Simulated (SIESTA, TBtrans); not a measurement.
# Green-function transport: 1,5-naphthalenedithiolate between adatoms on two Au(111) faces, 3 x 3 cell

Which level of theory is enough for the transmission of 1,5-naphthalenedithiolate between adatoms on two Au(111) faces, 3 x 3 cell? The current runs along the third cell vector; the first and last atoms are layers of the leads.

Program: SIESTA 5.4.2 and TBtrans 5.4.2. Level of theory: PBE, numerical atomic orbitals (DZP), PseudoDojo norm-conserving files converted to PSML; other levels are named step by step, in the first sound run; inputs show where later runs differ. Results are calculated unless marked as measured.

Most raw output is cut from this account.

## (1) The structure

The cell holds 92 atoms: 74 Au, 2 S, 6 H and 10 C. Cell: a = 8.846 Å, b = 8.846 Å, c = 30.742 Å, α = 90.0°, β = 90.0°, γ = 60.0°. Regions: left electrode layer, 27 atoms (27 Au); scattering region, 38 atoms (20 Au, 2 S, 6 H and 10 C); right electrode layer, 27 atoms (27 Au). The structure's axis is c.

## (2) One principal layer of the lead

The half-infinite leads enter through self-energies, which come from the Hamiltonian of one bulk principal layer. This run also gives the lead's Fermi level, to which the junction is matched.

Input file ELEC.fdf:

```
SystemLabel ELEC
NumberOfAtoms 27
NumberOfSpecies 4
%block ChemicalSpeciesLabel
  1 79 Au
  2 16 S
  3 1 H
  4 6 C
%endblock ChemicalSpeciesLabel
LatticeConstant 1.0 Ang
%block LatticeVectors
  8.845906 0.000000 0.000000
  4.422953 7.660779 0.000000
  0.000000 0.000000 7.222652
%endblock LatticeVectors
AtomicCoordinatesFormat Ang
%block AtomicCoordinatesAndAtomicSpecies
  0.000000 0.000000 1.203775 1
  1.474318 2.553593 1.203775 1
  2.948635 5.107186 1.203775 1
  2.948635 0.000000 1.203775 1
  4.422953 2.553593 1.203775 1
  5.897271 5.107186 1.203775 1
  5.897271 0.000000 1.203775 1
  7.371588 2.553593 1.203775 1
  8.845906 5.107186 1.203775 1
  1.474318 0.851198 3.611326 1
  2.948635 3.404791 3.611326 1
  4.422953 5.958384 3.611326 1
  4.422953 0.851198 3.611326 1
  5.897271 3.404791 3.611326 1
  7.371588 5.958384 3.611326 1
  7.371588 0.851198 3.611326 1
  8.845906 3.404791 3.611326 1
  10.320223 5.958384 3.611326 1
  2.948635 1.702395 6.018877 1
  4.422953 4.255988 6.018877 1
  5.897271 6.809581 6.018877 1
  5.897271 1.702395 6.018877 1
  7.371588 4.255988 6.018877 1
  8.845906 6.809581 6.018877 1
  8.845906 1.702395 6.018877 1
  10.320223 4.255988 6.018877 1
  11.794541 6.809581 6.018877 1
%endblock AtomicCoordinatesAndAtomicSpecies
XC.Functional GGA
XC.Authors PBE
PAO.BasisSize DZP
PAO.EnergyShift 0.01 Ry
PAO.SplitNorm 0.15
Mesh.Cutoff 300 Ry
ElectronicTemperature 300 K
Spin non-polarized
MaxSCFIterations 200
SCF.MustConverge true
SCF.DM.Tolerance 0.0001
SCF.H.Tolerance 0.001 eV
SCF.Mixer.Method Pulay
SCF.Mixer.Weight 0.05
SCF.Mixer.History 10
WriteMullikenPop 1
%block kgrid.MonkhorstPack
  4 0 0 0.0
  0 4 0 0.0
  0 0 14 0.0
%endblock kgrid.MonkhorstPack
Diag.ParallelOverK true
TS.HS.Save true
TS.DE.Save true
```

Run with:

```bash
OMP_NUM_THREADS=1 mpirun -n 4 siesta ELEC.fdf > dzp.lead.out
```

Run time: 3.1 min. Hardware: 4 MPI ranks of Arm Neoverse V1, shared host; peak memory 1.1 GiB.

This step gave:

| Item | Value |
| --- | --- |
| free energy | -108849.9761 eV |
| Fermi energy | -1.566 eV |
| orbitals | 513 |
| largest coupling past the next principal layer | 0 eV |

SIESTA lists orbital radii in bohr. The longest on the lead's atoms, 6.13 bohr, is 3.24 Å, so two such orbitals overlap up to 6.49 Å; the nearest atoms of layers two apart are 9.78 Å apart. The projectors of the pseudopotentials let the Hamiltonian reach a little farther than the overlap.

The open system couples each principal layer to its neighbours alone. The stored Hamiltonian has no element past the next layer.

## (3) The junction at zero bias, case PBE, DZP

This step: PBE, numerical atomic orbitals (DZP), PseudoDojo norm-conserving files converted to PSML; periodic run of the junction (SIESTA 5.4.2).

The junction runs as a periodic cell, and its Hamiltonian is saved for the transmission.

Input file DEV.fdf:

```
SystemLabel DEV
NumberOfAtoms 92
NumberOfSpecies 4
%block ChemicalSpeciesLabel
  1 79 Au
  2 16 S
  3 1 H
  4 6 C
%endblock ChemicalSpeciesLabel
LatticeConstant 1.0 Ang
%block LatticeVectors
  8.845906 0.000000 0.000000
  4.422953 7.660779 0.000000
  0.000000 0.000000 30.741782
%endblock LatticeVectors
AtomicCoordinatesFormat Ang
%block AtomicCoordinatesAndAtomicSpecies
  0.000000 0.000000 1.203775 1
  1.474318 2.553593 1.203775 1
  2.948635 5.107186 1.203775 1
  2.948635 0.000000 1.203775 1
  4.422953 2.553593 1.203775 1
  5.897271 5.107186 1.203775 1
  5.897271 0.000000 1.203775 1
  7.371588 2.553593 1.203775 1
  8.845906 5.107186 1.203775 1
  1.474318 0.851198 3.611326 1
  2.948635 3.404791 3.611326 1
  4.422953 5.958384 3.611326 1
  4.422953 0.851198 3.611326 1
  5.897271 3.404791 3.611326 1
  7.371588 5.958384 3.611326 1
  7.371588 0.851198 3.611326 1
  8.845906 3.404791 3.611326 1
  10.320223 5.958384 3.611326 1
  2.948635 1.702395 6.018877 1
  4.422953 4.255988 6.018877 1
  5.897271 6.809581 6.018877 1
  5.897271 1.702395 6.018877 1
  7.371588 4.255988 6.018877 1
  8.845906 6.809581 6.018877 1
  8.845906 1.702395 6.018877 1
  10.320223 4.255988 6.018877 1
  11.794541 6.809581 6.018877 1
  4.422953 2.553593 8.185672 1
  4.698878 0.662696 9.553413 2
  6.883928 1.842169 10.814677 3
[... 56 atom lines left out ...]
  5.897271 1.702395 29.538007 1
  7.371588 4.255988 29.538007 1
  8.845906 6.809581 29.538007 1
  8.845906 1.702395 29.538007 1
  10.320223 4.255988 29.538007 1
  11.794541 6.809581 29.538007 1
%endblock AtomicCoordinatesAndAtomicSpecies
XC.Functional GGA
XC.Authors PBE
PAO.BasisSize DZP
PAO.EnergyShift 0.01 Ry
PAO.SplitNorm 0.15
Mesh.Cutoff 300 Ry
ElectronicTemperature 300 K
Spin non-polarized
MaxSCFIterations 200
SCF.MustConverge true
SCF.DM.Tolerance 0.0001
SCF.H.Tolerance 0.001 eV
SCF.Mixer.Method Pulay
SCF.Mixer.Weight 0.05
SCF.Mixer.History 10
WriteMullikenPop 1
%block kgrid.MonkhorstPack
  4 0 0 0.0
  0 4 0 0.0
  0 0 2 0.0
%endblock kgrid.MonkhorstPack
%block TS.Elecs
  Left
  Right
%endblock TS.Elecs
%block TS.Elec.Left
  HS ELEC.TSHS
  chemical-potential Left
  semi-inf-direction -A3
  electrode-position 1
  bulk false
  Eta 0.0001 eV
  Out-of-core true
  tbt.Out-of-core false
%endblock TS.Elec.Left
%block TS.Elec.Right
  HS ELEC.TSHS
  chemical-potential Right
  semi-inf-direction +A3
  electrode-position end -1
  bulk false
  Eta 0.0001 eV
  Out-of-core true
  tbt.Out-of-core false
%endblock TS.Elec.Right
%block TS.ChemPots
  Left
  Right
%endblock TS.ChemPots
%block TS.ChemPot.Left
  mu V/2
  contour.eq
    begin
      C-Left
      T-Left
    end
%endblock TS.ChemPot.Left
%block TS.Contour.C-Left
  part circle
  from -130.0 eV + V/2 to -10 kT + V/2
  points 40
  method g-legendre
%endblock TS.Contour.C-Left
%block TS.Contour.T-Left
  part tail
  from prev to inf
  points 10
  method g-fermi
%endblock TS.Contour.T-Left
%block TS.ChemPot.Right
  mu -V/2
  contour.eq
    begin
      C-Right
      T-Right
    end
%endblock TS.ChemPot.Right
%block TS.Contour.C-Right
  part circle
  from -130.0 eV - V/2 to -10 kT - V/2
  points 40
  method g-legendre
%endblock TS.Contour.C-Right
%block TS.Contour.T-Right
  part tail
  from prev to inf
  points 10
  method g-fermi
%endblock TS.Contour.T-Right
TS.Elecs.Neglect.Principal true
TS.Contours.Eq.Pole 2.5 eV
%block TS.Contours.nEq
  neq
%endblock TS.Contours.nEq
%block TS.Contour.nEq.neq
  part line
  from -|V|/2 - 5 kT to |V|/2 + 5 kT
  delta 0.02 eV
  method mid-rule
%endblock TS.Contour.nEq.neq
SaveElectrostaticPotential true
DM.UseSaveDM true
SolutionMethod diagon
TS.HS.Save true
```

Run with:

```bash
OMP_NUM_THREADS=1 mpirun -n 4 siesta DEV.fdf > dzp.scf0.out
```

Elapsed: 54 min, on 4 MPI ranks; peak memory 1.8 GiB.

This step gave:

- free energy: -300646.2836 eV
- Fermi energy: -2.756 eV
- orbitals: 1592

This run is periodic; the leads' self-energies come in only at the next step. The largest force on an atom between the electrode layers is 2.0 eV/Å, so this geometry lies well off its minimum at this level.

## (4) T(E) at 0 V, case PBE, DZP

This step: PBE, numerical atomic orbitals (DZP), PseudoDojo norm-conserving files converted to PSML; Hamiltonian of the periodic cell between leads' self-energies (TBtrans 5.4.2).

With the Hamiltonian fixed, the transmission follows on an energy grid along the real axis; no further self-consistency is needed.

Input file TBT.fdf:

```
TS.Voltage 0 eV
TBT.HS DEV.TSHS
%block TBT.k
  4 0 0 0.0
  0 4 0 0.0
  0 0 1 0.0
%endblock TBT.k
%block TBT.Contour.line
  from -1.02 eV to 1.02 eV
  delta 0.04 eV
  method mid-rule
%endblock TBT.Contour.line
TBT.T.Bulk true
TBT.DOS.Gf true
TBT.T.Eig 3
TBT.Elecs.Eta 0.0001 eV
%include DEV.fdf
```

Run with:

```bash
OMP_NUM_THREADS=1 mpirun -n 4 tbtrans TBT.fdf > dzp.tbt0.out
```

The job ended after 32 min (4 MPI ranks; peak memory 0.65 GiB).

This step gave:

* transmission at the Fermi level: 0.2380
* open channels of the lead: 7.685
* conductance: 0.2602 G₀
* thermopower: 67.63 μV/K

One spin. Table of transmission by energy, zero at the Fermi level:

```csv
energy (eV),transmission
-1.000,0.880
-0.960,0.941
-0.880,0.992
-0.840,0.993
-0.800,0.989
-0.720,0.996
-0.680,1.00
-0.640,0.986
-0.560,0.811
-0.520,0.781
-0.440,1.09
-0.400,0.881
-0.360,0.747
-0.280,0.806
-0.240,0.924
-0.200,0.999
-0.120,0.685
-0.080,0.483
-0.040,0.357
0.000,0.238
0.040,0.157
0.080,0.113
0.120,0.0865
0.200,0.0559
0.240,0.0518
0.280,0.0627
0.360,0.114
0.400,0.0734
0.440,0.0266
0.520,0.0112
0.560,0.00974
0.640,0.00820
0.680,0.00771
0.720,0.00734
0.800,0.00685
0.840,0.00671
0.880,0.00662
0.960,0.00662
1.000,0.00671
```

At the mean Fermi level; k in fractions of b1, b2. Transmission by k:

```csv
k1,k2,weight,t
-0.25,5.12e-18,0.125,0.2202
0,0,0.0625,0.5489
0.5,-1.02e-17,0.0625,0.2222
-0.25,0.25,0.125,0.1987
0,0.25,0.125,0.2205
0.25,0.25,0.125,0.2258
0.5,0.25,0.125,0.2161
-0.25,0.5,0.125,0.2166
0,0.5,0.0625,0.2222
0.5,0.5,0.0625,0.2183
```

One spin. The open channels of the lead by energy, zero at the Fermi level:

```csv
energy (eV),open channels of the lead
-1.000,5.69
-0.920,5.69
-0.880,5.69
-0.800,5.69
-0.720,5.69
-0.640,5.69
-0.600,5.81
-0.520,5.81
-0.440,6.56
-0.360,6.56
-0.320,7.68
-0.240,7.68
-0.160,7.68
-0.120,7.68
-0.040,7.68
0.000,7.68
0.040,7.68
0.120,7.68
0.160,7.68
0.240,7.31
0.320,7.31
0.360,7.31
0.440,7.31
0.520,7.31
0.600,7.31
0.640,7.31
0.720,7.31
0.800,7.31
0.880,7.31
0.920,7.31
1.000,7.31
```

The eigenchannel transmission by energy, zero at the Fermi level:

```csv
energy (eV),channel 1,channel 2,channel 3
-1.000,0.879,6.2e-4,9.4e-5
-0.920,0.976,0.00101,9.6e-5
-0.800,0.987,0.00264,9.7e-5
-0.720,0.990,0.00610,9.8e-5
-0.600,0.883,0.0342,9.6e-5
-0.520,0.611,0.170,9.4e-5
-0.440,0.941,0.148,9.4e-5
-0.320,0.697,0.0397,9.3e-5
-0.240,0.907,0.0167,9.3e-5
-0.160,0.899,0.00691,9.4e-5
-0.040,0.355,0.00249,9.4e-5
0.000,0.236,0.00189,9.4e-5
0.040,0.156,0.00147,9.2e-5
0.160,0.0678,7.9e-4,7.7e-5
0.240,0.0512,5.6e-4,6.1e-5
0.320,0.0874,4.1e-4,5.1e-5
0.440,0.0263,2.7e-4,3.9e-5
0.520,0.0109,2.3e-4,3.6e-5
0.600,0.00857,2.4e-4,2.7e-5
0.720,0.00705,2.7e-4,1.9e-5
0.800,0.00655,2.9e-4,1.6e-5
0.920,0.00628,3.0e-4,1.2e-5
1.000,0.00640,3.0e-4,1.0e-5
```

The conductance is 0.260 G0. At the Fermi level one eigenchannel carries it, with T = 0.24 (means over the transverse mesh). The thermopower is positive, since T(E) falls through the Fermi level. By hand: With G0 = 2e²/h = 77.48 µS, G = 0.260 × 77.48 µS = 20.2 µS, a resistance of 49.6 kΩ a cell. Mott's formula S = −(π²k²T/3e) d ln T/dE has the factor 7.33 µV/K × eV at 300 K; T(−0.05 eV) = 0.3886 and T(+0.05 eV) = 0.1462 give a slope of -9.78 per eV and S ≈ 71.7 µV/K, against 67.6 from the full integral.

## (5) Self-consistent junction, 0 V, case basis SZP

This step: PBE, numerical atomic orbitals (SZP), PseudoDojo norm-conserving files converted to PSML; periodic run of the junction (SIESTA 5.4.2).

Changed here: basis SZP. A smaller basis is cheaper as a rule and a larger one more complete; the conductance shows what that is worth. The electrode was run again at this level first.

DEV.fdf, as its differences from that of step 3:

```diff
@@ -57,3 +57,3 @@
 XC.Authors PBE
-PAO.BasisSize DZP
+PAO.BasisSize SZP
 PAO.EnergyShift 0.01 Ry
```

Run with:

```bash
OMP_NUM_THREADS=1 mpirun -n 4 siesta DEV.fdf > szp.scf0.out
```

Wall time 23 min (4 MPI ranks); peak memory 1.5 GiB.

Numbers from this step:

```yaml
free_energy: -300597.5122 eV
fermi_energy: -2.808 eV
orbitals: 1094
```

The largest force on an atom between the electrode layers is 2.4 eV/Å, so this geometry lies well off its minimum at this level.

## (6) Transmission at zero bias, case basis SZP

This step: PBE, numerical atomic orbitals (SZP), PseudoDojo norm-conserving files converted to PSML; Hamiltonian of the periodic cell between leads' self-energies (TBtrans 5.4.2).

TBT.fdf is that of step 4.

Run with:

```bash
OMP_NUM_THREADS=1 mpirun -n 4 tbtrans TBT.fdf > szp.tbt0.out
```

It took 11 min on 4 MPI ranks; peak memory 0.4 GiB.

This step gave:

- transmission at the Fermi level: 0.08260
- conductance: 0.09701 G₀
- thermopower: 73.28 μV/K

One spin. Table of transmission by energy, zero at the Fermi level:

```csv
energy (eV),transmission
-1.000,0.577
-0.920,0.777
-0.800,0.934
-0.760,0.940
-0.720,0.926
-0.600,0.665
-0.520,0.498
-0.440,1.03
-0.320,0.938
-0.280,0.998
-0.240,0.896
-0.160,0.425
-0.040,0.126
0.000,0.0826
0.040,0.0606
0.160,0.0322
0.240,0.0405
0.320,0.0632
0.440,0.0135
0.520,0.00802
0.600,0.00697
0.720,0.00657
0.800,0.00668
0.920,0.00737
1.000,0.00829
```

The conductance is 0.0970 G0, 0.37 times that of the case PBE, DZP. That is a thermal mean; T at the Fermi level itself gives 0.0826 G0. The largest eigenchannels at the Fermi level pass 0.081 and 0.0017 (means over the transverse mesh). The thermopower is positive, since T(E) falls through the Fermi level.

## (7) The ladder of levels

This step: transmission of one junction over levels of basis, functional and code, with cost (SIESTA post-processed).

The levels are set side by side. They share one geometry, unless a row names other leads, so they differ by the settings that each row names.

Times from shared hosts. Ladder, by row:

```csv
level,program,"T at E_F, sum over listed spins",conductance (G0),r.m.s. of T(E) from the first row,"core-minutes, all zero-bias steps"
"PBE, DZP",TBtrans,0.238,0.2602,0,356.3
basis SZP,TBtrans,0.0826,0.09701,0.1664,142.8
```

1e-10 stands for smaller values and for energies where a level's lead has no channel. The transmission by energy, zero at the Fermi level:

```csv
energy (eV),"PBE, DZP",basis SZP
-1.000,0.880,0.577
-0.920,0.977,0.777
-0.800,0.989,0.934
-0.720,0.996,0.926
-0.680,1.00,0.882
-0.600,0.917,0.665
-0.520,0.781,0.498
-0.440,1.09,1.03
-0.320,0.737,0.938
-0.240,0.924,0.896
-0.200,0.999,0.647
-0.160,0.906,0.425
-0.040,0.357,0.126
0.000,0.238,0.0826
0.040,0.157,0.0606
0.160,0.0687,0.0322
0.240,0.0518,0.0405
0.320,0.0879,0.0632
0.440,0.0266,0.0135
0.520,0.0112,0.00802
0.600,0.00884,0.00697
0.720,0.00734,0.00657
0.800,0.00685,0.00668
0.920,0.00659,0.00737
1.000,0.00671,0.00829
```

## (8) What came out

| Property | Result |
| --- | --- |
| conductance, PBE, DZP | 0.260 G₀ |
| conductance, basis SZP | 0.0970 G₀ |

In words: The conductance is 0.260 G0 by PBE, DZP and spans 0.0970 (basis SZP) to 0.260 G0 (PBE, DZP) over the 2 levels of the ladder counted here; side tests aren't counted. So the choice decides the result. Among rungs that give a conductance the cost spans 143 to 356 core-minutes on shared hosts, where costs within about 30 % count as alike and the number of cycles enters too; no other level comes within 10 % of the conductance by PBE, DZP. The geometry stands as built, unrelaxed; at zero bias the first case bears forces up to 2.0 eV/Å on atoms away from the electrode layers. Semilocal functionals misplace molecular levels, as a rule towards the Fermi level. The lower face lies in the electrode layer itself, so the junction's own Hamiltonian is kept there and the leads enter by their self-energies alone. The transverse mesh and the energy step were not refined, so the conductance is not shown to be converged. Spin-orbit coupling is left out. Of the session's 7 records, 1 is not shown: repeated electrode runs and relaxations, cycles of the same form as earlier ones, some side tests of settings, or summaries that rest on unsound runs.

[Logs are printed without paths, hosts, clocks, repeated set-up lines and the standing remarks that a program may print on its own settings, such as how far it seeks lower states.]

[Hosts, paths, dates, database ids (printed as entryN), source tags and the programs' standing remarks are cut or masked in the printed files.]
